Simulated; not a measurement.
# Phonon-limited resistivity of AlAu in the L11 ordering, part 2 of 5

Each step names its level of theory.

So far. Step 2 (Relaxing cell and atoms): The largest force is now zero by symmetry and the largest stress component 0.038 GPa. Step 3 (Relaxing tightly for phonons): The largest force is now zero by symmetry and the largest stress component 1.1e-4 GPa, small enough for phonons. The relaxed cell has a = 3.162, c = 12.045 Å (conventional setting).

The structure was built from a prototype and need not be the compound's stable phase.

### 4. Phonons: q 2×2×2, k 6×6×6

Level of this step: DFT PBE, scalar-relativistic, plane waves, PAW.

Before any scattering is computed, the phonons show whether the structure is a minimum.

Contents of input.yaml:

```yaml
crystal:
  lattice:
    - [3.8088469619, 1.5727054072, 1.5727054072]
    - [1.5727054072, 3.8088469619, 1.5727054072]
    - [1.5727054072, 1.5727054072, 3.8088469619]
  atoms:
    - { symbol: Al, position: [0.0, 0.0, 0.0] }
    - { symbol: Au, position: [0.5, 0.5, 0.5] }
kpoints:
  mp_grid: { grid: [6, 6, 6] }
hamiltonian:
  xc: pbe
scf:
  occupations: { method: methfessel_paxton, width: 0.2 }
output:
  eigenvalues: true
phonons:
  method: dfpt
  qmesh: [2, 2, 2]
  temperatures: { t_max: 1000, t_step: 50 }
  qpath:
    path:
      - [[0.0, 0.0, 0.0], [0.5, 0.5, 0.5], [0.79886853, 0.20113147, 0.5]]
      - [[0.5, -0.20113147, 0.20113147], [0.5, 0.0, 0.0], [0.0, 0.0, 0.0], [0.35056573, -0.35056573, 0.0]]
      - [[0.64943427, 0.0, 0.35056573], [0.5, 0.0, 0.5], [0.0, 0.0, 0.0]]
    npoints: 10
```

The run is started by

```
dft run input.yaml --threads 4 --pin off --max-ram 8192MiB --backend cpu --events-out ev --progress --plain --runs-dir out
```

Numbers of over 12 decimals in the logs are rounded to 6 here.

Output:

```text
[...]
Crystal: 2 atoms, lattice volume = 34.774 Å³
Basis set: ecut = 420 eV, 673 PW (Γ), exchange–correlation on 60×60×60 points (8 copies of the dense FFT grid, shifted against one another)
Bands: 15, of which v1, the nominal top of the filled ones, is band 11 counted from 1 (10 counted from 0)
Symmetry: 12 space group operations
k-points: 32 of 216
[...]
SCF iter   1: F=—  HF=-13687.435874 eV  |F-HF|=—  |Δ(HF+E_count)|=         —  Δρ=3.45e-3  dr2=7.97e-3  ethr=1.77e-3  ⟨swp⟩=4.3  Hψ=2181  notcnv=0
[...]
SCF iter   9: F=-13687.434115 eV  HF=-13687.434115 eV  |F-HF|=9.09e-12  |Δ(HF+E_count)|=  5.46e-12  S|Δr|=    0.00e0  Δρ=2.95e-8  dr2=2.61e-13  ethr=1.00e-12  ⟨swp⟩=5.1  Hψ=1791  notcnv=0
SCF 1 converged in 9 iterations: F = -13687.434115 eV  dr2 = 2.61e-13
[...]
SCF iter   1: F=—  HF=-13687.434115 eV  |F-HF|=—  |Δ(HF+E_count)|=         —  Δρ=1.82e-7  dr2=7.57e-12  ethr=6.97e-9  ⟨swp⟩=3.7  Hψ=3688  notcnv=0
eigensolver tolerance schedule: the retry pair's looser diagonalisation over-reported the residual by 202587.98 of it (diagonalisation noise at 0.84 of the residual, at the tolerance the schedule requests for it); recorded, not acted on — ethr = c·dr2/N_el stays at c = 1.0e-1
[...]
SCF iter   2: F=-13687.434115 eV  HF=-13687.434115 eV  |F-HF|=1.82e-12  |Δ(HF+E_count)|=   1.82e-8  S|Δr|=    0.00e0  Δρ=7.94e-8  dr2=1.02e-12  ethr=1.00e-12  ⟨swp⟩=5.8  Hψ=1963  notcnv=0
SCF 2 converged in 2 iterations: F = -13687.434115 eV  dr2 = 1.02e-12
phonons: the bands overlap, so this run is a metal and interpolates without the dipole-dipole term. If the crystal is really an insulator or semiconductor, its LO-TO splitting is missing
NSCF: frozen V_eff on 32 k-points
[...]
DFPT response loops at q = (0, 0, 0) (fractional): preconditioner auto → Kerker (q_TF=auto, 2.528 Å⁻¹) (partly filled bands, converged f_vac=0.000); β = 1.00, the filter's whole step (`scf.mixing.beta` (0.50) is not read by the response loops under this deck's `scf.mixing.preconditioner`; to damp them name `kerker` or `kerker_dos`, under which they read `scf.mixing.beta`, and type it under 1.00, their step now; both keys bind the ground state too); Broyden in place of MSR1
[...]
SCF converged after 9 iterations
Stability not checked: this state was not tested for a lower state beside it, because cold or Methfessel-Paxton smearing, or corrected tetrahedra, fill the levels in a way that the test cannot read (fill_not_monotonic; see scf.lower_state_search)
Free energy (F): -13687.434115 eV
[...]
Internal energy: -13687.433913 eV  (E = F + TS)
E sigma→0 (E₀):  -13687.434065 eV
Entropy (-TS):   -0.000203 eV (-0.101 meV/atom)
Fermi energy:    13.728711 eV
[...]
--- Band table (eV; the first three rows and the last of 32) ---
  k-point 0: bands = [... 7 lower, 9.0638, 9.6227, 9.6227, 12.9401, 16.9096, 22.3890, 22.3890, 25.6717]
  k-point 1: bands = [... 7 lower, 9.0884, 9.3628, 9.5586, 13.7349, 17.4476, 19.3098, 21.7721, 23.3015]
  k-point 2: bands = [... 7 lower, 9.2476, 9.2483, 10.2567, 14.0130, 16.0291, 19.3337, 20.8297, 21.2300]
  k-point 31: bands = [... 7 lower, 9.0267, 9.0267, 9.7374, 9.7374, 22.4279, 23.3509, 23.3509, 23.9734]
--- Phonons (Γ-DFPT): 2 representative perturbations + reference (Σ response iterations 7) ---
  ASR residual: 3.541e-6 → 0.000e0 eV/Å²; symmetrization residual: 2.203e-6 eV/Å²
  ASR residual per site (eV/Å²): 3.54e-6 3.25e-6
  Γ frequencies (cm⁻¹): 0.00 0.00 0.00 141.16 141.16 233.17
--- Phonons (arbitrary-q DFPT): 4 irreducible q on the 2×2×2 mesh ---
  q = [0.0000, 0.0000, 0.0000] (star 1, of the zone-centre solve; hermiticity 1.61e-6, symmetrization 2.88e-12): -0.00 0.00 0.00 141.16 141.16 233.17
  q = [0.0000, 0.0000, -0.5000] (star 3, 4 solved perturbations in 360 linear systems a pass and spin channel, the states on 112 of 216 k-point pairs; hermiticity 3.59e-7, symmetrization 3.35e-13): 59.18 67.73 97.56 159.49 214.84 260.93
[...]
q = [-0.5000, -0.5000, -0.5000] (star 1, 2 solved perturbations on 68 of 216 k-point pairs; hermiticity 2.73e-12, symmetrization 1.50e-12): 49.90 49.90 88.76 152.03 152.03 274.76
  sum rule: each row above includes the acoustic sum rule's correction from the zone centre's row sums; it moved no ω² by more than (0.29 cm⁻¹)²
  mesh force constants: q→R imaginary residual 3.78e-17; ASR residual 3.541e-6 → 0.000e0 eV/Å²; symmetrization residual 2.665e-15 eV/Å²
  interpolated dispersion: 73 rows × 6 modes
  density of states and harmonic sums: on the 24×24×24 q-mesh, interpolated from the force constants of a 2×2×2 supercell (no non-analytic term)
  largest difference from the sums on the solved wave vectors: F 8.76e-2 eV, S 1.20e-4 and C_V 3.23e-5 eV/K
  zero-point energy: 0.049008 eV/cell   skipped modes (ω ≤ 0): 3   left out of the sums: 3.62e-5 of the cell's modes: C_V's classical limit lies that fraction below 3 k_B per atom; for a crystal, a wire or a layer, F and S can be off by more, and a phonons.interpolated_qmesh denser along its periods is the remedy for the sampling
```

Elapsed: 15 s, on 4 threads of Arm Neoverse V2, shared host; peak memory 0.53 GiB; 55 s of CPU time.

Reading the cycles: dr2 is the Hartree energy of the density residual (eV), the measure of convergence; HF is the Harris–Foulkes estimate of the energy, which meets the free energy F at convergence.

This step gave:

| Item | Value |
| --- | --- |
| zero point energy | 0.04901 eV/cell |
| share of imaginary modes in the plain interpolation between solved wavevectors | 0 |
| highest frequency, solved or plainly interpolated | 274.8 cm⁻¹ |
| Debye temperature (second moment) | 284 K |

Solved on the 2×2×2 mesh alone; all other wavevectors are interpolated. The phonon branches at the labelled points (cm⁻¹):

| point | branch 1 | branch 2 | branch 3 | branch 4 | branch 5 | branch 6 |
| --- | --- | --- | --- | --- | --- | --- |
| Γ | 0 | 0 | 0 | 141 | 141 | 233 |
| halfway | 37 | 37 | 67 | 146 | 146 | 254 |
| T | 50 | 50 | 89 | 152 | 152 | 275 |
| halfway | 53 | 54 | 74 | 158 | 192 | 260 |
| H2 | 55 | 58 | 79 | 184 | 206 | 250 |
| jump to H0 | 55 | 58 | 79 | 184 | 206 | 250 |
| halfway | 60 | 61 | 91 | 180 | 206 | 256 |
| L | 59 | 68 | 98 | 160 | 215 | 261 |
| halfway | 46 | 55 | 73 | 149 | 180 | 246 |
| Γ | 0 | 0 | 0 | 141 | 141 | 233 |
| halfway | 34 | 63 | 82 | 158 | 187 | 246 |
| S0 | 53 | 63 | 78 | 188 | 203 | 250 |
| jump to S2 | 53 | 63 | 78 | 188 | 203 | 250 |
| halfway | 54 | 57 | 58 | 167 | 216 | 246 |
| F | 44 | 50 | 58 | 156 | 220 | 244 |
| halfway | 31 | 42 | 76 | 151 | 184 | 245 |
| Γ | 0 | 0 | 0 | 141 | 141 | 233 |

The phonon branches as a text plot (rows in cm⁻¹; labels by their first letter):

```
    269 |    ******
    258 |   *      ***    ********              *
    246 |  *          ****        ***       **** *************
    235 |**                          *******                  ***
    223 |                                             ***
    212 |             **    *****                  ***   **
    200 |           **  ****     *            *****        *
    189 |          *    ***       *          *  ***         *
    177 |         *    *   *       *        *  *   *
    166 |       **  ***     **      *     **  *     **       *
    155 |    *******          ****** *   *  **        ******* *
    143 |****                       ********                 ****
    132 |
    120 |
    109 |
     97 |                   *****
     86 |    *****       ***     **          *****
     74 |   *     *******          *        *     **      ****
     63 |               *********** *     ** *************    *
     52 |  *  ************       ****     ***   ***********
     40 |   **                      *    *   ***      ******** *
     29 | **                         *   *  *               *** *
     17 |**                          ** ****                  **
      6 |*                            ***                       *
         Γ     T       H|H    L        Γ         S|S   F        Γ
```

Lowest modes at the softest wavevector of the mesh. Modes at q = (0.000, 0.500, 0.500), with each element's share of the kinetic energy:

| mode | frequency (cm⁻¹) | Al % | Au % |
| --- | --- | --- | --- |
| 1 | 44.3 | 10 | 90 |
| 2 | 50.3 | 9 | 91 |
| 3 | 57.9 | 8 | 92 |
| 4 | 156.1 | 90 | 10 |
| 5 | 220.2 | 96 | 4 |
| 6 | 244.1 | 88 | 12 |

Displacements in mode 1 (44.3 cm⁻¹), the largest set to 1, in the home cell:
```
Al1  0.00 -0.92  0.92
Au2  0.00  1.00 -1.00
```

Displacements in mode 4 (156.1 cm⁻¹), the largest set to 1, in the home cell:
```
Al1  0.00  1.00 -1.00
Au2  0.00  0.13 -0.13
```

Among the solved wavevectors the lowest mode, translations apart, is 44.3 cm⁻¹, so these are real on this k mesh.

[end of part 2 of 5]

[Logs are printed without paths, hosts, clocks, repeated set-up lines and the standing remarks that a program may print on its own settings, such as how far it seeks lower states.]

[Hosts, paths, dates, database ids (printed as entryN), source tags and the programs' standing remarks are cut or masked in the printed files.]
